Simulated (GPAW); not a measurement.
Entries from a set of simulations; values are calculated unless marked as measured.

### Near-edge structure at the Se K edge of zinc-blende (ZnSe)₁₋ₓ(BeSe)ₓ at x = 0.25

The cell holds 16 atoms: 6 Zn, 8 Se and 2 Be. Cell: a = 7.829 Å, b = 7.829 Å, c = 7.829 Å, α = 60.0°, β = 60.0°, γ = 60.0°. 16-atom zinc-blende cell, 2 of 8 Zn sites taken by Be at random, lattice constants typed for the ends and interpolated (Vegard), atoms relaxed.

```yaml
method: X-ray absorption from dipole matrix elements to empty bands, plane-wave PAW PBE (and 2 further levels or steps)
program: GPAW 26.7.0
settings_of_one_run: absorber element Se, edge K, core hole XCH, cutoff 400 eV, 3×3×3 k-mesh, smearing width 0.04 eV, charge keyword -1 e, hole distance 7.829 Å, k mesh spectrum 4×4×4, empty bands 174, core width tabulated 2.33 eV
cost: 6 runs, 19 min in all on 4 MPI ranks of Arm Neoverse V2, shared host (the runs of this entry)
absorber_and_edge: Se K, atom 2 of the ground-state input (counted from 1)
surroundings: 1 Be at 2.26 Å and 3 Zn at 2.44 Å (distorted tetrahedral)
highest_intensity_below_24_ev: 4.6 eV above the zero, height 1.45
```

The Se K edge of atom 2, with 1 Be at 2.26 Å and 3 Zn at 2.44 Å (distorted tetrahedral), has its highest intensity of the first 24 eV at 4.6 eV above the zero, 1.5 times the mean level of the first 20 eV (Gaussian full width 2.33 eV up to 4 eV, rising linearly to 3.5 eV at 25 eV). The script folds with a Gaussian, whereas the core hole's own line is a Lorentzian, so the onset is too steep and the first peak too high.

[Logs are printed without paths, hosts, clocks, repeated set-up lines and the standing remarks that a program may print on its own settings, such as how far it seeks lower states.]

[Hosts, paths, dates, database ids (printed as entryN), source tags and the programs' standing remarks are cut or masked in the printed files.]

[Lists of maxima count a maximum above −3 eV only where it reaches 4 % of the highest in the window and stands out from its surroundings by 2 % of it (1.5 % where it reaches 55 %); shoulders and weaker maxima are passed over, and of the rest the first, up to two pre-edge ones and the few strongest are named.]
